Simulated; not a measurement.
# CO on Ag(100): change of the work function, part 2 of 5

How does CO on the bridge site change the work function of Ag(100) as the layer fills?

Plane-wave DFT, PBEsol, built-in PAW (the session's first sound run).

So far, work function, upper face (eV): step 2 (the clean slab) 4.28.

## (3) The covered slab, k-mesh 5×5×1, coverage 0.25 ML

System of this step: CO/Ag(100). The cell holds 18 atoms: 16 Ag, 1 C and 1 O. Cell: a = 5.784 Å, b = 5.784 Å, c = 26.841 Å, α = 90.0°, β = 90.0°, γ = 90.0°. Vacuum lies along c.

The clean slab as it ended is repeated in the plane and the adsorbate is set on one face; the cell's size fixes the coverage, and the k-mesh shrinks with it to keep the sampling density about even. Adsorbate and upper layers relax, since the dipole depends on the height.

File input.yaml:

```yaml
crystal:
  lattice:
    - [5.7841334702, 0.0, 0.0]
    - [0.0, 5.7841334702, 0.0]
    - [0.0, 0.0, 26.8412060978]
  atoms:
    - { symbol: Ag, position: [0.25, 0.25, 0.3353053498] }
    - { symbol: Ag, position: [0.0, 0.0, 0.4114941765] }
    - { symbol: Ag, position: [0.25, 0.25, 0.486224189] }
    - { symbol: Ag, position: [0.0, 0.0, 0.5592130536] }
    - { symbol: Ag, position: [0.25, 0.75, 0.3353053498] }
    - { symbol: Ag, position: [0.0, 0.5, 0.4114941765] }
    - { symbol: Ag, position: [0.25, 0.75, 0.486224189] }
    - { symbol: Ag, position: [0.0, 0.5, 0.5592130536] }
    - { symbol: Ag, position: [0.75, 0.25, 0.3353053498] }
    - { symbol: Ag, position: [0.5, 0.0, 0.4114941765] }
    - { symbol: Ag, position: [0.75, 0.25, 0.486224189] }
    - { symbol: Ag, position: [0.5, 0.0, 0.5592130536] }
    - { symbol: Ag, position: [0.75, 0.75, 0.3353053498] }
    - { symbol: Ag, position: [0.5, 0.5, 0.4114941765] }
    - { symbol: Ag, position: [0.75, 0.75, 0.486224189] }
    - { symbol: Ag, position: [0.5, 0.5, 0.5592130536] }
    - { symbol: C, position: [0.25, 0.0, 0.6214775162] }
    - { symbol: O, position: [0.25, 0.0, 0.6646946502] }
kpoints:
  mp_grid: { grid: [5, 5, 1] }
hamiltonian:
  xc: pbesol
scf:
  occupations: { method: fermi_dirac, width: 0.1 }
  convergence: { dr2_threshold: 1.0e-08 }
efield:
  axis: 3
  dipole_correction: true
  ramp_position: 0.97
  ramp_width: 0.06
relax:
  f_tol: 0.02
  max_steps: 60
  constraints: [{ sites: [0, 1, 4, 5, 8, 9, 12, 13] }]
output:
  bader: true
  dos: { projected: true, e_range: [-8, 4] }
  write_potential: true
  write_density: true
  volumetric_format: npy
  elf: true
```

Launch:

```console
dft run input.yaml --threads 4 --pin off --max-ram 12288MiB --backend cpu --events-out ev --progress --plain --runs-dir out
```

Numbers of over 12 decimals in the logs are rounded to 6 here.

The program printed:

```text
[...]
Crystal: 18 atoms, lattice volume = 898.005 Å³
Basis set: ecut = 420 eV, 17581 PW (Γ), exchange–correlation on 80×80×360 points (8 copies of the dense FFT grid, shifted against one another)
Bands: 189, of which v1, the nominal top of the filled ones, is band 157 counted from 1 (156 counted from 0)
Symmetry: 4 space group operations
[...]
k-points: 9 of 25
[...]
SCF iter   1: F=—  HF=-121157.272103 eV  |F-HF|=—  |Δ(HF+E_count)|=         —  Δρ=6.06e-3  dr2=6.00e-1  ethr=1.77e-3  p=-0.183 e·Å  D=-3.69e-2 V/Å  ΔV_dip=0.99 eV  dr2_dipole=1.20e-1  V_vac-E_F(+/−)=5.31/4.32 eV  ⟨swp⟩=7.9  Hψ=7349  notcnv=0  defer=94
[...]
SCF iter  10: F=-121157.164568 eV  HF=-121157.164568 eV  |F-HF|=2.26e-8  |Δ(HF+E_count)|=   1.54e-7  Δρ=5.61e-7  dr2=2.51e-9  ethr=3.18e-12  p=-0.051 e·Å  D=-1.03e-2 V/Å  ΔV_dip=0.28 eV  dr2_dipole=1.14e-11  V_vac-E_F(+/−)=4.65/4.37 eV  ⟨swp⟩=17.8  Hψ=12334  notcnv=0
SCF 1 converged in 10 iterations: F = -121157.164568 eV  dr2 = 2.51e-9
[...]
relax step   1: F+E_penalty+E_count = -121157.16456846 eV  Δ(F+E_penalty+E_count) = +0.000e0 eV  max|allowed force component| = 6.324e-1 eV/Å  Δτ_max = 0.0000 Å  (10 SCF iters, accepted)
[...]
SCF iter   9: F=-121157.202877 eV  HF=-121157.202877 eV  |F-HF|=2.75e-7  |Δ(HF+E_count)|=   7.95e-7  Δρ=8.33e-7  dr2=5.42e-9  ethr=3.18e-12  p=-0.049 e·Å  D=-9.86e-3 V/Å  ΔV_dip=0.26 eV  dr2_dipole=1.82e-10  V_vac-E_F(+/−)=4.64/4.38 eV  ⟨swp⟩=14.2  Hψ=11476  notcnv=0
SCF 2 converged in 9 iterations: F = -121157.202877 eV  dr2 = 5.42e-9
relax step   2: F+E_penalty+E_count = -121157.20287719 eV  Δ(F+E_penalty+E_count) = -3.831e-2 eV  max|allowed force component| = 1.203e-1 eV/Å  Δτ_max = 0.1192 Å  (9 SCF iters, accepted)
SCF iter   1: F=—  HF=-121157.208677 eV  |F-HF|=—  |Δ(HF+E_count)|=         —  Δρ=1.61e-3  dr2=7.42e-3  ethr=1.86e-5  p=-0.049 e·Å  D=-9.86e-3 V/Å  ΔV_dip=0.26 eV  dr2_dipole=8.81e-5  V_vac-E_F(+/−)=4.64/4.37 eV  ⟨swp⟩=3.1  Hψ=3946  notcnv=0  defer=160
[...]
SCF iter   8: F=-121157.206616 eV  HF=-121157.206616 eV  |F-HF|=1.98e-7  |Δ(HF+E_count)|=   4.03e-7  Δρ=7.30e-7  dr2=4.55e-9  ethr=3.18e-12  p=-0.048 e·Å  D=-9.68e-3 V/Å  ΔV_dip=0.26 eV  dr2_dipole=5.62e-10  V_vac-E_F(+/−)=4.63/4.38 eV  ⟨swp⟩=13.0  Hψ=11367  notcnv=0
SCF 3 converged in 8 iterations: F = -121157.206616 eV  dr2 = 4.55e-9
relax step   3: F+E_penalty+E_count = -121157.20661570 eV  Δ(F+E_penalty+E_count) = -3.739e-3 eV  max|allowed force component| = 3.017e-2 eV/Å  Δτ_max = 0.0271 Å  (8 SCF iters, accepted)
[...]
relax step   4: F+E_penalty+E_count = -121157.20674513 eV  Δ(F+E_penalty+E_count) = -1.294e-4 eV  max|allowed force component| = 3.574e-2 eV/Å  Δτ_max = 0.0060 Å  (7 SCF iters, accepted)
SCF iter   1: F=—  HF=-121157.207161 eV  |F-HF|=—  |Δ(HF+E_count)|=         —  Δρ=5.04e-5  dr2=1.21e-5  ethr=3.90e-8  p=-0.050 e·Å  D=-1.00e-2 V/Å  ΔV_dip=0.27 eV  dr2_dipole=9.31e-7  V_vac-E_F(+/−)=4.64/4.37 eV  ⟨swp⟩=3.0  Hψ=3630  notcnv=0
[...]
SCF iter   5: F=-121157.206760 eV  HF=-121157.206760 eV  |F-HF|=1.73e-7  |Δ(HF+E_count)|=   4.34e-7  Δρ=8.99e-7  dr2=9.42e-9  ethr=3.18e-12  p=-0.049 e·Å  D=-9.92e-3 V/Å  ΔV_dip=0.27 eV  dr2_dipole=5.53e-10  V_vac-E_F(+/−)=4.64/4.37 eV  ⟨swp⟩=8.0  Hψ=11620  notcnv=0
SCF 5 converged in 5 iterations: F = -121157.206760 eV  dr2 = 9.42e-9
relax step   5: F+E_penalty+E_count = -121157.20676035 eV  Δ(F+E_penalty+E_count) = -1.522e-5 eV  max|allowed force component| = 3.961e-4 eV/Å  Δτ_max = 0.0008 Å  (5 SCF iters, accepted)
NSCF: frozen V_eff on 9 k-points
[...]
WARN: The output density's exchange-correlation potential varies sharply where the density is thin. Do not read a vacuum level from v_tot or v_xc, or from such a field of the output density. On a cell that repeats whose density bears no net charge and no dipole along the vacuum's axis use v_es (v_loc + v_h of the components); under efield.dipole_correction with no amplitude use v_es + v_field, which holds any externa [...]
SCF converged after 5 iterations
Free energy (F): -121157.206760 eV
[...]
Internal energy: -121157.019193 eV  (E = F + TS)
E sigma→0 (E₀):  -121157.112977 eV
Entropy (-TS):   -0.187567 eV (-10.420 meV/atom)
Fermi energy:    2.353894 eV
Dipole field:    D = -0.009903 V/Å  (p = -0.049147 e·Å, saw-weighted, corrected)
Work function:   Φ+ = 4.6410 eV   Φ− = 4.3751 eV
[...]
--- Forces (eV/Å), atoms counted from 1 ---
  atom   1  Ag     0.00000000    -0.00757841     0.25420979
  atom   2  Ag     0.00524966     0.00000000    -0.26593797
  atom   3  Ag     0.00000000    -0.00003157     0.00001223
  atom   4  Ag    -0.00029743     0.00000000    -0.00005022
  atom   5  Ag     0.00000000     0.00757841     0.25420979
  atom   6  Ag    -0.09716938     0.00000000    -0.22775690
  atom   7  Ag     0.00000000     0.00003157     0.00001223
  atom   8  Ag    -0.00008475     0.00000000     0.00008931
  atom   9  Ag     0.00000000    -0.00621922     0.23941738
  atom  10  Ag    -0.00524966     0.00000000    -0.26593797
  atom  11  Ag     0.00000000     0.00012432    -0.00003991
  atom  12  Ag     0.00029743     0.00000000    -0.00005022
  atom  13  Ag     0.00000000     0.00621922     0.23941738
  atom  14  Ag     0.09716938     0.00000000    -0.22775690
  atom  15  Ag     0.00000000    -0.00012432    -0.00003991
  atom  16  Ag     0.00008475     0.00000000     0.00008931
  atom  17  C      0.00000000     0.00000000     0.00039611
  atom  18  O      0.00000000     0.00000000    -0.00026479
  max |Σ_I F_I| component: 1.87e-5 eV/Å
--- Band table (eV; the first three rows and the last of 9) ---
  k-point 0: bands = [... 153 lower, 1.7766, 1.8496, 1.8631, 2.0115, 2.2219, 2.4549, 2.4577, 3.0446, ... 28 higher]
  k-point 1: bands = [... 153 lower, 0.7301, 2.0221, 2.1114, 2.4201, 2.5751, 2.7994, 3.2855, 3.4213, ... 28 higher]
  k-point 2: bands = [... 153 lower, 1.0265, 1.8279, 2.5264, 2.6872, 3.1094, 3.2566, 3.4541, 3.5251, ... 28 higher]
  k-point 8: bands = [... 153 lower, 0.2668, 0.6253, 1.0172, 1.5216, 2.0295, 2.3439, 3.1065, 3.3032, ... 28 higher]
--- Relaxed structure (5 steps of the walk, 5 accepted, 0 SCFs on fresh bases) ---
  F+E_penalty+E_count = -121157.20676035 eV   max|allowed force component| = 3.961e-4 eV/Å
  atoms:
    - { symbol: Ag, position: [0.250000, 0.250000, 0.3353053498] }
    - { symbol: Ag, position: [0.0, 0.0, 0.411494] }
    - { symbol: Ag, position: [0.250000, 0.249589, 0.485704] }
    - { symbol: Ag, position: [-0.00422434, 0.0, 0.562803] }
    - { symbol: Ag, position: [0.250000, 0.750000, 0.3353053498] }
    - { symbol: Ag, position: [0.0, 0.500000, 0.411494] }
    - { symbol: Ag, position: [0.250000, 0.750411, 0.485704] }
    - { symbol: Ag, position: [-0.00219542, 0.500000, 0.558381] }
    - { symbol: Ag, position: [0.750000, 0.250000, 0.3353053498] }
    - { symbol: Ag, position: [0.500000, 0.0, 0.411494] }
    - { symbol: Ag, position: [0.750000, 0.244800, 0.486955] }
    - { symbol: Ag, position: [0.504224, 0.0, 0.562803] }
    - { symbol: Ag, position: [0.750000, 0.750000, 0.3353053498] }
    - { symbol: Ag, position: [0.500000, 0.500000, 0.411494] }
    - { symbol: Ag, position: [0.750000, 0.755200, 0.486955] }
    - { symbol: Ag, position: [0.502195, 0.500000, 0.558381] }
    - { symbol: C, position: [0.250000, 0.0, 0.623930] }
    - { symbol: O, position: [0.250000, 0.0, 0.666913] }
--- Bader charges: 18 sites ---
  site symbol  charge [e]  shift [e]
     0     Ag     -0.0232     0.0000
     1     Ag      0.0207     0.0000
     2     Ag      0.0044     0.0000
     3     Ag      0.0824     0.0012
     4     Ag     -0.0232     0.0000
     5     Ag      0.0200     0.0000
     6     Ag      0.0044     0.0000
     7     Ag     -0.0146     0.0000
     8     Ag     -0.0212     0.0000
     9     Ag      0.0206     0.0000
    10     Ag      0.0090     0.0000
    11     Ag      0.0824     0.0012
    12     Ag     -0.0212     0.0000
    13     Ag      0.0200     0.0000
    14     Ag      0.0090     0.0000
    15     Ag     -0.0146     0.0000
    16      C      0.9277     0.0026
    17      O     -1.0826     0.0049
  estimated error of the sums over rays = 3.9e-4 e
```

It took 4.4 min on 4 threads of Arm Neoverse V1, shared host; peak memory 4 GiB.

Step by step:

```tsv
step	energy less that of the first step (eV)	largest force component (eV/Å)
1	0.0000	0.6324
2	-0.0383	0.1203
3	-0.0420	0.0302
4	-0.0422	0.0357
5	-0.0422	0.0004
```

Forces are held to the 4 operations that the run works with; a distortion that breaks them can't arise in this run.

The atoms that moved most (Å):

```tsv
atom	dx	dy	dz	length
Ag12	0.024	0.000	0.096	0.099
Ag4	-0.024	0.000	0.096	0.099
C17	0.000	0.000	0.066	0.066
O18	0.000	0.000	0.060	0.060
Ag15	0.000	0.030	0.020	0.036
Ag11	0.000	-0.030	0.020	0.036
Ag16	0.013	0.000	-0.022	0.026
Ag8	-0.013	0.000	-0.022	0.026
```

The relaxed structure:

```xyz
18
Lattice="5.7841 0.0000 0.0000 0.0000 5.7841 0.0000 0.0000 0.0000 26.8412" Properties=species:S:1:pos:R:3
Ag    1.4460    1.4460    9.0000
Ag    0.0000    0.0000   11.0450
Ag    1.4460    1.4437   13.0369
Ag   -0.0244    0.0000   15.1063
Ag    1.4460    4.3381    9.0000
Ag    0.0000    2.8921   11.0450
Ag    1.4460    4.3405   13.0369
Ag   -0.0127    2.8921   14.9876
Ag    4.3381    1.4460    9.0000
Ag    2.8921    0.0000   11.0450
Ag    4.3381    1.4160   13.0705
Ag    2.9165    0.0000   15.1063
Ag    4.3381    4.3381    9.0000
Ag    2.8921    2.8921   11.0450
Ag    4.3381    4.3682   13.0705
Ag    2.9048    2.8921   14.9876
C     1.4460    0.0000   16.7470
O     1.4460    0.0000   17.9007
```

Numbers from this step:

| Quantity | Value |
| --- | --- |
| energy at zero smearing | -121157.1130 eV |
| work function, upper face | 4.641 eV |
| work function, lower face | 4.375 eV |
| dipole along the normal | -0.04915 e·Å |
| step between the vacuum levels | 0.2658 eV |

Running mean over 2.045 Å of the planar mean; the ramp of the sawtooth is left out. The electron's electrostatic potential energy less the Fermi level by z:

```tsv
z (Å)	electron's electrostatic potential energy less the Fermi level (eV)
4	4.37
5	4.37
6	4.33
7	3.79
8	-1.11
9	-5.54
10	-5.86
11	-5.97
12	-6.17
13	-6.05
14	-6.29
15	-5.85
16	-2.62
17	1.65
18	2.99
19	4.15
20	4.63
21	4.64
22	4.64
23	4.64
```

The density of states has structure finer than the step of the table below, so its rows give means over 0.25 eV, whole bins alone (the curve runs from -8 to 1.98 eV). Peaks (eV: height): -7.310: 121, -4.600: 75.6, -4.180: 65.1, -3.520: 78.4, -3.280: 74.0, -2.950: 71.2, -2.890: 92.2.

Table of density of states by energy, zero at the Fermi level; means over each step:

energy (eV), density of states (states/eV a cell) and a bar:
```
    -7.75          5 ##
    -7.50          4 #
    -7.25         15 #######
    -7.00          2 
    -6.75          2 
    -6.50          2 
    -6.25         11 #####
    -6.00         39 ##################
    -5.75         39 ##################
    -5.50         41 ###################
    -5.25         41 ###################
    -5.00         37 #################
    -4.75         45 #####################
    -4.50         57 ###########################
    -4.25         43 ####################
    -4.00         48 #######################
    -3.75         50 ########################
    -3.50         56 ###########################
    -3.25         63 ##############################
    -3.00         55 ##########################
    -2.75         17 ########
    -2.50          3 #
    -2.25          6 ##
    -2.00          3 #
    -1.75          3 #
    -1.50          5 ##
    -1.25          3 #
    -1.00          3 #
    -0.75          4 #
    -0.50          4 #
    -0.25          4 #
     0.00          6 ##
     0.25          6 ##
     0.50          5 ##
     0.75          4 #
     1.00          9 ####
     1.25          6 ##
     1.50          3 #
     1.75          8 ###
```

Projected DOS per atom over height of the atomic layer and energy from the Fermi level. Layers: Ag4 Ag4 Ag4 Ag4 C O from below.

Ten even steps from '0' (0.0 states/eV) to '9' (4.4 states/eV), each cell a mean:
```
000010
000010
000010
000000
000000
000000
000000
000000
000000
000000
444200
977600
956800
954800
677800
565500
465600
178300
001000
000000
000059
000046
```
Columns: height of the atomic layer (Å) from 9 to 17.9 (not evenly spaced); rows upwards: energy from the Fermi level (eV) from -7.96 to 1.95.

Electrostatic potential energy in the ca plane at fractional y = 0.000, with atoms of Ag and C and O within 0.2 Å of it. With pseudopotentials it is smooth inside the atoms' cores, unlike the true potential.

Ten even steps from '0' (-40 eV) to '9' (7 eV), each cell a mean:
```
99999973001589999730014899999999999999999999
99999986334799999863247999999999999999999999
99999998778999999987788999999999999999999999
99999999999999999999899999999999999999999999
99999998778999999987778999999999999999999999
99999986334799999863247999999999999999999999
99999973001589999730014899999999999999999999
99999972001489999730004899999999999999999999
99999984112689999852125888999999999999999999
99999997556899999986567634544899999999999999
99999999888999999998887200000499999999999999
99999999888999999998887200000499999999999999
99999997556899999986567634644899999999999999
99999984112689999852125888999999999999999999
99999972001489999730004899999999999999999999
```
Columns run along c (16.0 Å, from fractional 0.30 to 0.89 of the cell; values clipped at the 3rd and 97th percentile), rows up along a (5.8 Å). Atoms in or near the plane, at fractional coordinates: Ag at (0.41, 0.00), Ag at (0.56, 0.00), Ag at (0.41, 0.50), Ag at (0.56, 0.50), C at (0.62, 0.25), O at (0.67, 0.25).

Valence density in the ca plane at fractional y = 0.000, with atoms of Ag and C and O within 0.2 Å of it. It is the smooth field of the valence electrons, not physical close to the nuclei.

Values in e/Å³, 8 rows by 16 columns, each cell a mean:
```
 0  0  2  8  1  0  1  8  1  0  0  0  0  0  0  0
 0  0  0  0  0  0  0  0  0  0  0  0  0  0  0  0
 0  0  0  1  0  0  0  1  0  0  0  0  0  0  0  0
 0  0  2 11  1  0  2 12  1  0  0  0  0  0  0  0
 0  0  2  8  1  0  1  7  1  0  0  0  0  0  0  0
 0  0  0  0  0  0  0  0  1  3  3  0  0  0  0  0
 0  0  0  1  0  0  0  1  1  2  2  0  0  0  0  0
 0  0  2 11  1  0  2 11  1  0  0  0  0  0  0  0
```
Columns run along c (16.0 Å, from fractional 0.30 to 0.89 of the cell), rows up along a (5.8 Å). Atoms in or near the plane, at fractional coordinates: Ag at (0.41, 0.00), Ag at (0.56, 0.00), Ag at (0.41, 0.50), Ag at (0.56, 0.50), C at (0.62, 0.25), O at (0.67, 0.25).

ELF in the ca plane at fractional y = 0.000, with atoms of Ag and C and O within 0.2 Å of it. It is the smooth field of the valence electrons, not physical close to the nuclei.

Ten even steps from '0' (0.00) to '9' (0.90), each cell a mean:
```
11247864211112468752100000000000000000000000
11134542221122245532100000000000000000000000
12222222221122222221100000000000000000000000
12221112221122222221100000000000000000000000
12222222221122222222100000000000000000000000
11234542221122345532100000000000000000000000
11247864211112468752110000000000000000000000
11257974211112478752221133210000000000000000
11236653211112356533654577531000000000000000
12123332221111233227867899852000000000000000
12211112221122111169538669962000000000000000
12211212221122111169538669962000000000000000
12123332221111233227867899852000000000000000
11236653211112356533654577531000000000000000
11257974211112479752211123210000000000000000
```
Columns run along c (16.0 Å, from fractional 0.35 to 0.94 of the cell), rows up along a (5.8 Å). Atoms in or near the plane, at fractional coordinates: Ag at (0.41, 0.00), Ag at (0.56, 0.00), Ag at (0.41, 0.50), Ag at (0.56, 0.50), C at (0.62, 0.25), O at (0.67, 0.25).

The relaxation took 5 steps and lowered the energy by 0.042 eV; the largest force on the free atoms ends at 4.0e-4 eV/Å.

By hand: a sheet of dipoles makes a step −p/(ε₀A) in the electron's potential. With e/ε₀ = 180.95 V·Å, p = -0.04915 e·Å and A = 33.46 Å², that is −180.95 × (-0.04915) / 33.46 = +0.266 eV, and the two vacuum levels of the run differ by +0.266 eV.

The covered face has 4.64 eV, +0.36 eV against the clean one; the bare back face has moved by +0.07 eV, a measure of how thin the slab is.

[end of part 2 of 5]

[Logs are printed without paths, hosts, clocks, repeated set-up lines and the standing remarks that a program may print on its own settings, such as how far it seeks lower states.]

[Hosts, paths, dates, database ids (printed as entryN), source tags and the programs' standing remarks are cut or masked in the printed files.]

[Maps of the electrostatic potential energy from the program leave out the sawtooth potential of an applied field or a dipole correction, so their vacuum need not be flat; planar profiles and work functions include it.]

[The density of states shown here was stored with 400 of the rows of the run's finer table, so its peaks can read low, often by over a quarter, or be missed, and its means over a window can be off by a tenth or more.]
